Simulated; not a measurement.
# Stack of 1T-SiS2 under Hf2C(OH)2 MXene, unshifted in a perpendicular field, part 2 of 4

Aim: how the stack of 1T-SiS2 under Hf2C(OH)2 MXene, unshifted screens a field along its normal, and what the field does to its bands. A positive field points along +c.

Plane-wave DFT, PBE-D3(BJ), built-in PAW.

So far. Step 2 (Relaxing the slab): The lattice constant a goes from 3.294 to 3.280 Å.

## Step 3: Atoms held, field 0

A sawtooth potential applies the field, turning back in the middle of the vacuum. With the dipole correction the typed value is the field outside the slab. The induced dipole is small, so the SCF threshold is tight.

The cell differs from the one that the last finished run ended in (c 53.752 → 29.753 Å).

Contents of input.yaml:

```yaml
crystal:
  lattice:
    - [3.2802637502, 0.0, 0.0]
    - [-1.6401318751, 2.8407917388, 0.0]
    - [0.0, 0.0, 29.7526076594]
  atoms:
    - { symbol: S, position: [0.6666666667, 0.3333333333, 0.302494494] }
    - { symbol: Si, position: [0.0, 0.0, 0.3460287514] }
    - { symbol: S, position: [0.3333333333, 0.6666666667, 0.3909822545] }
    - { symbol: H, position: [0.3333333333, 0.6666666667, 0.4611974806] }
    - { symbol: O, position: [0.3333333333, 0.6666666667, 0.4947120881] }
    - { symbol: Hf, position: [0.6666666667, 0.3333333333, 0.537659603] }
    - { symbol: C, position: [0.0, 0.0, 0.5789291065] }
    - { symbol: Hf, position: [0.3333333333, 0.6666666667, 0.6196861736] }
    - { symbol: O, position: [0.6666666667, 0.3333333333, 0.6647213855] }
    - { symbol: H, position: [0.6666666667, 0.3333333333, 0.697505506] }
kpoints:
  mp_grid: { grid: [18, 18, 1] }
  band_path:
    path: [[0, 0, 0], [0.5, 0, 0], [0.33333333, 0.33333333, 0], [0, 0, 0]]
    npoints: 16
hamiltonian:
  xc: pbe
  dispersion: d3bj
scf:
  occupations: { method: fermi_dirac, width: 0.02585 }
  convergence: { dr2_threshold: 1.0e-10 }
efield:
  axis: 3
  dipole_correction: true
  ramp_position: 0.97
  ramp_width: 0.06
  amplitude: 0
output:
  dos: { projected: true, e_range: [-6, 5] }
  bader: true
  write_potential: true
  write_density: true
  volumetric_format: npy
  elf: true
```

The run is started by

```console
$ dft run input.yaml --threads 4 --pin off --max-ram 6144MiB --backend cpu --events-out ev --progress --plain --runs-dir out
```

Numbers of over 12 decimals in the logs are rounded to 6 here.

The program printed:

```text
[...]
Crystal: 10 atoms, lattice volume = 277.251 Å³
Basis set: ecut = 420 eV, 5511 PW (Γ)
Bands: 53, of which v1, the nominal top of the filled ones, is band 43 counted from 1 (42 counted from 0)
Symmetry: 6 space group operations
[...]
k-points: 37 of 324 (time reversal used)
[...]
SCF iter   1: F=—  HF=-35309.211309 eV  |F-HF|=—  |Δ(HF+E_count)|=         —  Δρ=5.35e-3  dr2=1.93e0  ethr=1.77e-3  p=0.130 e·Å  D=8.49e-2 V/Å  ΔV_dip=-2.52 eV  dr2_dipole=6.76e-1  V_vac-E_F(+/−)=1.66/4.19 eV  ⟨swp⟩=9.7  Hψ=9522  notcnv=0  defer=18
efield: sawtooth ramp at fractional position 0.9700 (set: `efield.ramp_position`, or a place that a band, a saddle search or an elastic batch's reference lends), width 0.0600; the density the first Hamiltonian is built on has a dipole p = 0.130 e·Å; the dipole correction subtracts the counter field D = 8.49e-2 V/Å, which shifts the + side's vacuum level by -2.52 eV against the − side's; the planar-averaged density in the ramp window peaks in size at 1.7e-5 e/Å³
[...]
SCF iter   2: F=—  HF=-35309.148759 eV  |F-HF|=—  |Δ(HF+E_count)|=   6.26e-2  Δρ=2.76e-3  dr2=5.80e-2  ethr=1.77e-3  p=0.143 e·Å  D=9.30e-2 V/Å  ΔV_dip=-2.77 eV  dr2_dipole=3.68e-4  V_vac-E_F(+/−)=1.87/4.64 eV  ⟨swp⟩=2.8  Hψ=2635  notcnv=0  defer=134
[...]
SCF iter  15: F=-35309.141166 eV  HF=-35309.141166 eV  |F-HF|=1.02e-10  |Δ(HF+E_count)|=  1.96e-10  Δρ=8.56e-8  dr2=5.99e-11  ethr=1.00e-12  p=0.123 e·Å  D=8.02e-2 V/Å  ΔV_dip=-2.39 eV  dr2_dipole=8.19e-14  V_vac-E_F(+/−)=2.31/4.69 eV  ⟨swp⟩=14.6  Hψ=7077  notcnv=0
SCF 1 converged in 15 iterations: F = -35309.141166 eV  dr2 = 5.99e-11
[...]
NSCF: frozen V_eff on 49 k-points
efield: sawtooth ramp at fractional position 0.9700 (kept from the solve that this one continues, or follows in the run), width 0.0600; the density the first Hamiltonian is built on has a dipole p = 0.123 e·Å; the dipole correction subtracts the counter field D = 8.02e-2 V/Å, which shifts the + side's vacuum level by -2.39 eV against the − side's; the planar-averaged density in the ramp window peaks in size at 3.4e-6 e/Å³
[...]
SCF converged after 15 iterations
Free energy (F): -35309.141166 eV
[...]
Internal energy: -35309.135435 eV  (E = F + TS)
E sigma→0 (E₀):  -35309.138300 eV
Entropy (-TS):   -0.005731 eV (-0.573 meV/atom)
Fermi energy:    3.924274 eV
Dipole field:    D = 0.080224 V/Å  (p = 0.122918 e·Å, saw-weighted, corrected)
Work function:   Φ+ = 2.3051 eV   Φ− = 4.6920 eV
Levels:          The Fermi level and band energies are counted from a zero that moves with the ramp; work functions are not
[...]
--- Band table (eV; the first three rows and the last of 37) ---
  k-point 0: bands = [... 39 lower, 1.6450, 1.7469, 1.7469, 3.7390, 4.4943, 4.4943, 4.5791, 5.6774, ... 6 higher]
  k-point 1: bands = [... 39 lower, 1.3314, 1.7046, 1.9607, 3.7925, 4.3400, 4.5763, 4.6470, 5.8001, ... 6 higher]
  k-point 2: bands = [... 39 lower, 1.1445, 1.2330, 2.0834, 3.9325, 3.9874, 4.8102, 4.8366, 6.0078, ... 6 higher]
  k-point 36: bands = [... 39 lower, 0.4551, 0.6635, 1.0189, 5.0712, 5.1785, 5.3597, 5.5348, 7.3118, ... 6 higher]
--- Bader charges: 10 sites ---
  site symbol  charge [e]  shift [e]
     0      S     -1.2000     0.0130
     1     Si      2.2970     0.0237
     2      S     -1.2374     0.0107
     3      H      0.5746     0.0015
     4      O     -1.3429     0.0008
     5     Hf      2.0146     0.0018
     6      C     -2.2211     0.0025
     7     Hf      1.9534     0.0017
     8      O     -1.3318     0.0013
     9      H      0.4936     0.0016
  estimated error of the sums over rays = 7.0e-4 e
```

Wall time 49 s (4 threads of Arm Neoverse V2, shared host); peak memory 1 GiB; 3.2 min of CPU time.

This step gave:

| Quantity | Value |
| --- | --- |
| energy at zero smearing | -35309.1383 eV |
| work function, upper face | 2.305 eV |
| work function, lower face | 4.692 eV |
| dipole along the normal | 0.1229 e·Å |
| step between the vacuum levels | -2.387 eV |

Running mean over a fixed 2.5 Å (it still follows the layers) of the planar mean; the ramp of the sawtooth is left out. Electron's electrostatic potential energy less the Fermi level against z:

```
z (Å)  electron's electrostatic potential energy less the Fermi level (eV)
    4                                                                 4.69
    5                                                                 4.69
    6                                                                 4.67
    7                                                                 4.08
    8                                                               -0.321
    9                                                                -6.05
   10                                                                -9.73
   11                                                                -9.21
   12                                                                -4.20
   13                                                               -0.849
   14                                                                -2.03
   15                                                                -7.33
   16                                                                -10.3
   17                                                                -10.7
   18                                                                -10.6
   19                                                                -9.27
   20                                                                -4.75
   21                                                               -0.831
   22                                                                 1.15
   23                                                                 1.99
   24                                                                 2.21
   25                                                                 2.28
   26                                                                 2.30
```

The density of states has structure finer than the step of the table below, so its rows give means over 0.2 eV, whole bins alone (the curve runs from -6 to 1.99 eV). Peaks (eV: height): -5.83: 15.2, -5.50: 17.2, -4.54: 14.1, -3.49: 17.6, -2.99: 8.45, -2.91: 9.86, -2.53: 7.62.

Table of density of states by energy, zero at the Fermi level; means over each step:

```
energy (eV)  density of states (states/eV a cell)
       -5.8                                  9.44
       -5.6                                  7.48
       -5.4                                  3.20
       -5.2                                  1.56
       -5.0                                  2.03
       -4.8                                  2.54
       -4.6                                  6.81
       -4.4                                  4.83
       -4.2                                  2.96
       -4.0                                  3.37
       -3.8                                  3.76
       -3.6                                  6.88
       -3.4                                  5.93
       -3.2                                  4.10
       -3.0                                  6.96
       -2.8                                  3.90
       -2.6                                  4.26
       -2.4                                  2.18
       -2.2                                  1.34
       -2.0                                  1.66
       -1.8                                 0.760
       -1.6                                 0.629
       -1.4                                 0.700
       -1.2                                 0.751
       -1.0                                 0.808
       -0.8                                 0.882
       -0.6                                 0.964
       -0.4                                  1.53
       -0.2                                  1.61
        0.0                                  1.59
        0.2                                  1.59
        0.4                                  1.99
        0.6                                  2.86
        0.8                                  2.96
        1.0                                  2.22
        1.2                                  2.79
        1.4                                  2.81
        1.6                                  2.47
        1.8                                  2.33
```

Projected DOS per atom over height of the atomic layer and energy from the Fermi level. Layers: S Si S H O Hf C Hf O H from below.

Ten even steps from '_' (0.00 states/eV) to '@' (3.66 states/eV), each cell a mean:
```
__________..__..____
__..______..__..____
__..__________..____
__________..__::____
__________..__..____
____________________
__________..__..____
______________..____
____________________
____________________
____________________
..__..______________
==__==______________
++__==______::______
::__::____..--..____
..__..____::**::____
__________..::..____
..__..__....++....__
::..::______..______
......______________
..__..__##..________
..__..__++..__..@@__
```
Columns: height of the atomic layer (Å) from 9 to 20.8 (not evenly spaced); rows upwards: energy from the Fermi level (eV) from -5.96 to 1.96.

Electronic bands along the path, in eV, zero at the Fermi level:

```
  point  band 40  band 41  band 42  band 43  band 44  band 45  band 46  band 47
      Γ    -2.28    -2.18    -2.18    -0.19     0.57     0.57     0.65     1.75
halfway    -2.98    -2.93    -2.01    -1.04     0.75     1.04     1.70     1.97
      M    -3.07    -2.92    -2.45    -2.08    -0.45     2.54     2.99     3.20
halfway    -3.48    -3.25    -2.85    -0.75     0.85     2.37     2.86     3.06
      K    -3.47    -3.26    -2.91     1.15     1.25     1.44     1.61     3.39
halfway    -3.50    -3.27    -2.56    -0.25     0.33     1.20     1.86     2.74
      Γ    -2.28    -2.18    -2.18    -0.19     0.57     0.57     0.65     1.75
```

ELF in the ca plane at fractional y = 0.333, with atoms of S and Hf and O and H within 0.2 Å of it. It is the smooth field of the valence electrons, not physical close to the nuclei.

Ten even steps from '0' (0.01) to '9' (0.96), each cell a mean:
```
88875234443200012113542243101477543100013332
75775101110000000047885123212787788510013332
40375100000000000168887223214754899720012332
62575100000000000158886223213776899620012332
87875212322100001126763133201688665300013332
77764356665310023311222443111255421000023332
23444578877510135631125653222011000000123332
12333688887510136641136753232000000000123332
56654467776410024420113553111123210000123332
```
Columns run along c (16.0 Å, from fractional 0.29 to 0.83 of the cell), rows up along a (3.3 Å). Atoms in or near the plane, at fractional coordinates: S at (0.30, 0.67), Hf at (0.54, 0.67), O at (0.66, 0.67), H at (0.70, 0.67).

Electrostatic potential energy in the ca plane at fractional y = 0.333, with atoms of S and Hf and O and H within 0.2 Å of it. With pseudopotentials it is smooth inside the atoms' cores, unlike the true potential.

Values in eV, 5 rows by 16 columns, each cell a mean:
```
  8   7 -14 -11   3   5   6   6   2 -22 -17   3   1  -9  -2   4
  8   5 -26 -23   4   6   7   6  -1 -32 -29   3   3 -32 -31   1
  8   7 -16 -12   3   5   6   6   2 -23 -18   3   1 -10  -2   4
  8   7   4   0  -3  -1   5   6   5   0   1  -1  -9   2   6   6
  8   7   5   0  -4  -1   5   6   5   0   1  -1  -9   2   6   6
```
Columns run along c (16.0 Å, from fractional 0.21 to 0.75 of the cell; values clipped at the 3rd and 97th percentile), rows up along a (3.3 Å). Atoms in or near the plane, at fractional coordinates: S at (0.30, 0.67), Hf at (0.54, 0.67), O at (0.66, 0.67), H at (0.70, 0.67).

Valence density in the ca plane at fractional y = 0.333, with atoms of S and Hf and O and H within 0.2 Å of it. It is the smooth field of the valence electrons, not physical close to the nuclei.

Ten steps, logarithmic in the rise over the least value, from '0' (0 e/Å³) to '9' (29 e/Å³), each cell a mean:
```
00000001134421111111221100000000000000000000
00000001368752111013554210000000000000000000
00000001489963110014665420000000000000000000
00000001479862110013664320000000000000000000
00000001256641111112342100000000000000000000
10000001122221111111111000000000000000000000
10000011111112222221000000000000000000000000
10000011111112222321000000000000000000000000
10000011111111212211100000000000000000000000
```
Columns run along c (16.0 Å, from fractional 0.41 to 0.95 of the cell), rows up along a (3.3 Å). Atoms in or near the plane, at fractional coordinates: Hf at (0.54, 0.67), O at (0.66, 0.67), H at (0.70, 0.67).

The work function of the upper face is 2.31 eV.

## Step 4: Atoms held, field 0.05 V/Å

Changes to input.yaml since step 3:

```diff
@@ -32,6 +32,4 @@
   ramp_width: 0.06
-  amplitude: 0
+  amplitude: 0.05
 output:
-  dos: { projected: true, e_range: [-6, 5] }
-  bader: true
   write_potential: true
@@ -39,2 +37 @@
   volumetric_format: npy
-  elf: true
```

The program printed:

```text
[...]
Crystal: 10 atoms, lattice volume = 277.251 Å³
Basis set: ecut = 420 eV, 5511 PW (Γ)
Bands: 53, of which v1, the nominal top of the filled ones, is band 43 counted from 1 (42 counted from 0)
Symmetry: 6 space group operations
[...]
k-points: 37 of 324 (time reversal used)
[...]
k-point 0: bands = [... 39 lower, 1.6698, 1.7699, 1.7699, 3.7740, 4.5219, 4.5219, 4.6059, 5.7253, ... 6 higher]
  k-point 1: bands = [... 39 lower, 1.3556, 1.7282, 1.9844, 3.8275, 4.3675, 4.6038, 4.6739, 5.8749, ... 6 higher]
  k-point 2: bands = [... 39 lower, 1.1718, 1.2564, 2.1070, 3.9662, 4.0155, 4.8377, 4.8641, 6.1113, ... 6 higher]
  k-point 36: bands = [... 39 lower, 0.4829, 0.6872, 1.0386, 5.0969, 5.2018, 5.3864, 5.5620, 7.3369, ... 6 higher]
[key lines of the parts left out:]
SCF converged after 28 iterations
Free energy (F): -35309.148324 eV
Fermi energy:    3.952311 eV
Dipole field:    D = 0.106627 V/Å  (p = 0.163372 e·Å, saw-weighted, corrected)
```

The job ended after 51 s (4 threads; peak memory 0.97 GiB).

The dipole is 0.163 e·Å, 0.0405 e·Å from its value without field.

## Step 5: Single point, field -0.05 V/Å

Changes to input.yaml since step 4:

```diff
@@ -32,3 +32,3 @@
   ramp_width: 0.06
-  amplitude: 0.05
+  amplitude: -0.05
 output:
```

The program printed:

```text
[...]
Crystal: 10 atoms, lattice volume = 277.251 Å³
Basis set: ecut = 420 eV, 5511 PW (Γ)
Bands: 53, of which v1, the nominal top of the filled ones, is band 43 counted from 1 (42 counted from 0)
Symmetry: 6 space group operations
[...]
k-points: 37 of 324 (time reversal used)
[...]
k-point 0: bands = [... 39 lower, 1.6191, 1.7230, 1.7230, 3.7033, 4.4661, 4.4661, 4.5517, 5.6054, ... 6 higher]
  k-point 1: bands = [... 39 lower, 1.3062, 1.6799, 1.9361, 3.7569, 4.3119, 4.5481, 4.6193, 5.7013, ... 6 higher]
  k-point 2: bands = [... 39 lower, 1.1166, 1.2085, 2.0587, 3.8979, 3.9588, 4.7820, 4.8083, 5.8933, ... 6 higher]
  k-point 36: bands = [... 39 lower, 0.4267, 0.6388, 0.9982, 5.0446, 5.1543, 5.3324, 5.5069, 7.2858, ... 6 higher]
[key lines of the parts left out:]
SCF converged after 28 iterations
Free energy (F): -35309.136036 eV
Fermi energy:    3.895619 eV
Dipole field:    D = 0.053670 V/Å  (p = 0.082232 e·Å, saw-weighted, corrected)
```

Run time: 51 s. Hardware: 4 threads; peak memory 0.99 GiB.

The dipole is 0.0822 e·Å, -0.0407 e·Å from its value without field.

## Step 6: Single point, field 0.1 V/Å

Changes to input.yaml since step 5:

```diff
@@ -32,3 +32,3 @@
   ramp_width: 0.06
-  amplitude: -0.05
+  amplitude: 0.1
 output:
```

The program printed:

```text
[...]
Crystal: 10 atoms, lattice volume = 277.251 Å³
Basis set: ecut = 420 eV, 5511 PW (Γ)
Bands: 53, of which v1, the nominal top of the filled ones, is band 43 counted from 1 (42 counted from 0)
Symmetry: 6 space group operations
[...]
k-points: 37 of 324 (time reversal used)
[...]
k-point 0: bands = [... 39 lower, 1.6934, 1.7918, 1.7918, 3.8085, 4.5489, 4.5489, 4.6319, 5.7605, ... 6 higher]
  k-point 1: bands = [... 39 lower, 1.3787, 1.7507, 2.0069, 3.8619, 4.3943, 4.6308, 4.7002, 5.9257, ... 6 higher]
  k-point 2: bands = [... 39 lower, 1.1985, 1.2788, 2.1296, 3.9991, 4.0433, 4.8646, 4.8909, 6.1990, ... 6 higher]
  k-point 36: bands = [... 39 lower, 0.5100, 0.7099, 1.0572, 5.1218, 5.2242, 5.4123, 5.5886, 7.3613, ... 6 higher]
[key lines of the parts left out:]
SCF converged after 25 iterations
Free energy (F): -35309.157500 eV
Fermi energy:    3.979800 eV
Dipole field:    D = 0.132895 V/Å  (p = 0.203619 e·Å, saw-weighted, corrected)
```

The job ended after 47 s (4 threads; peak memory 0.99 GiB).

The dipole is 0.204 e·Å, 0.0807 e·Å from its value without field.

## Step 7: Single point, field 0.2 V/Å

Changes to input.yaml since step 6:

```diff
@@ -32,3 +32,3 @@
   ramp_width: 0.06
-  amplitude: 0.1
+  amplitude: 0.2
 output:
```

The program printed:

```text
[...]
Crystal: 10 atoms, lattice volume = 277.251 Å³
Basis set: ecut = 420 eV, 5511 PW (Γ)
Bands: 53, of which v1, the nominal top of the filled ones, is band 43 counted from 1 (42 counted from 0)
Symmetry: 6 space group operations
[...]
k-points: 37 of 324 (time reversal used)
[...]
k-point 0: bands = [... 39 lower, 1.7366, 1.8321, 1.8321, 3.8765, 4.6014, 4.6014, 4.6825, 5.8150, ... 6 higher]
  k-point 1: bands = [... 39 lower, 1.4212, 1.7920, 2.0483, 3.9298, 4.4466, 4.6832, 4.7512, 5.9906, ... 6 higher]
  k-point 2: bands = [... 39 lower, 1.2503, 1.3198, 2.1708, 4.0625, 4.0988, 4.9169, 4.9428, 6.2822, ... 6 higher]
  k-point 36: bands = [... 39 lower, 0.5629, 0.7517, 1.0906, 5.1692, 5.2660, 5.4629, 5.6404, 7.4085, ... 6 higher]
[key lines of the parts left out:]
SCF converged after 22 iterations
Free energy (F): -35309.181858 eV
Fermi energy:    4.033509 eV
Dipole field:    D = 0.184961 V/Å  (p = 0.283395 e·Å, saw-weighted, corrected)
```

Elapsed: 48 s, on 4 threads; peak memory 0.99 GiB; 3.1 min of CPU time.

The dipole is 0.283 e·Å, 0.160 e·Å from its value without field.

## Step 8: Single point, field 0.3 V/Å

Changes to input.yaml since step 7:

```diff
@@ -32,4 +32,6 @@
   ramp_width: 0.06
-  amplitude: 0.2
+  amplitude: 0.3
 output:
+  dos: { projected: true, e_range: [-6, 5] }
+  bader: true
   write_potential: true
@@ -37 +39,2 @@
   volumetric_format: npy
+  elf: true
```

The program printed:

```text
[...]
Crystal: 10 atoms, lattice volume = 277.251 Å³
Basis set: ecut = 420 eV, 5511 PW (Γ)
Bands: 53, of which v1, the nominal top of the filled ones, is band 43 counted from 1 (42 counted from 0)
Symmetry: 6 space group operations
[...]
k-points: 37 of 324 (time reversal used)
[...]
--- Bader charges: 10 sites ---
  site symbol  charge [e]  shift [e]
     0      S     -1.2104     0.0130
     1     Si      2.2911     0.0237
     2      S     -1.2359     0.0108
     3      H      0.5743     0.0015
     4      O     -1.3427     0.0008
     5     Hf      2.0142     0.0018
     6      C     -2.2210     0.0025
     7     Hf      1.9484     0.0017
     8      O     -1.3272     0.0012
     9      H      0.5093     0.0016
  estimated error of the sums over rays = 7.1e-4 e
[key lines of the parts left out:]
SCF converged after 26 iterations
Free energy (F): -35309.214142 eV
Fermi energy:    4.086811 eV
Dipole field:    D = 0.236282 V/Å  (p = 0.362028 e·Å, saw-weighted, corrected)
```

The job ended after 73 s (4 threads; peak memory 1 GiB; 4.8 min of CPU time).

The dipole is 0.362 e·Å, 0.239 e·Å from its value without field.

(Part 2 of 4 ends here.)

[Logs are printed without paths, hosts, clocks, repeated set-up lines and the standing remarks that a program may print on its own settings, such as how far it seeks lower states.]

[Hosts, paths, dates, database ids (printed as entryN), source tags and the programs' standing remarks are cut or masked in the printed files.]

[Maps of the electrostatic potential energy from the program leave out the sawtooth potential of an applied field or a dipole correction, so their vacuum need not be flat; planar profiles and work functions include it.]
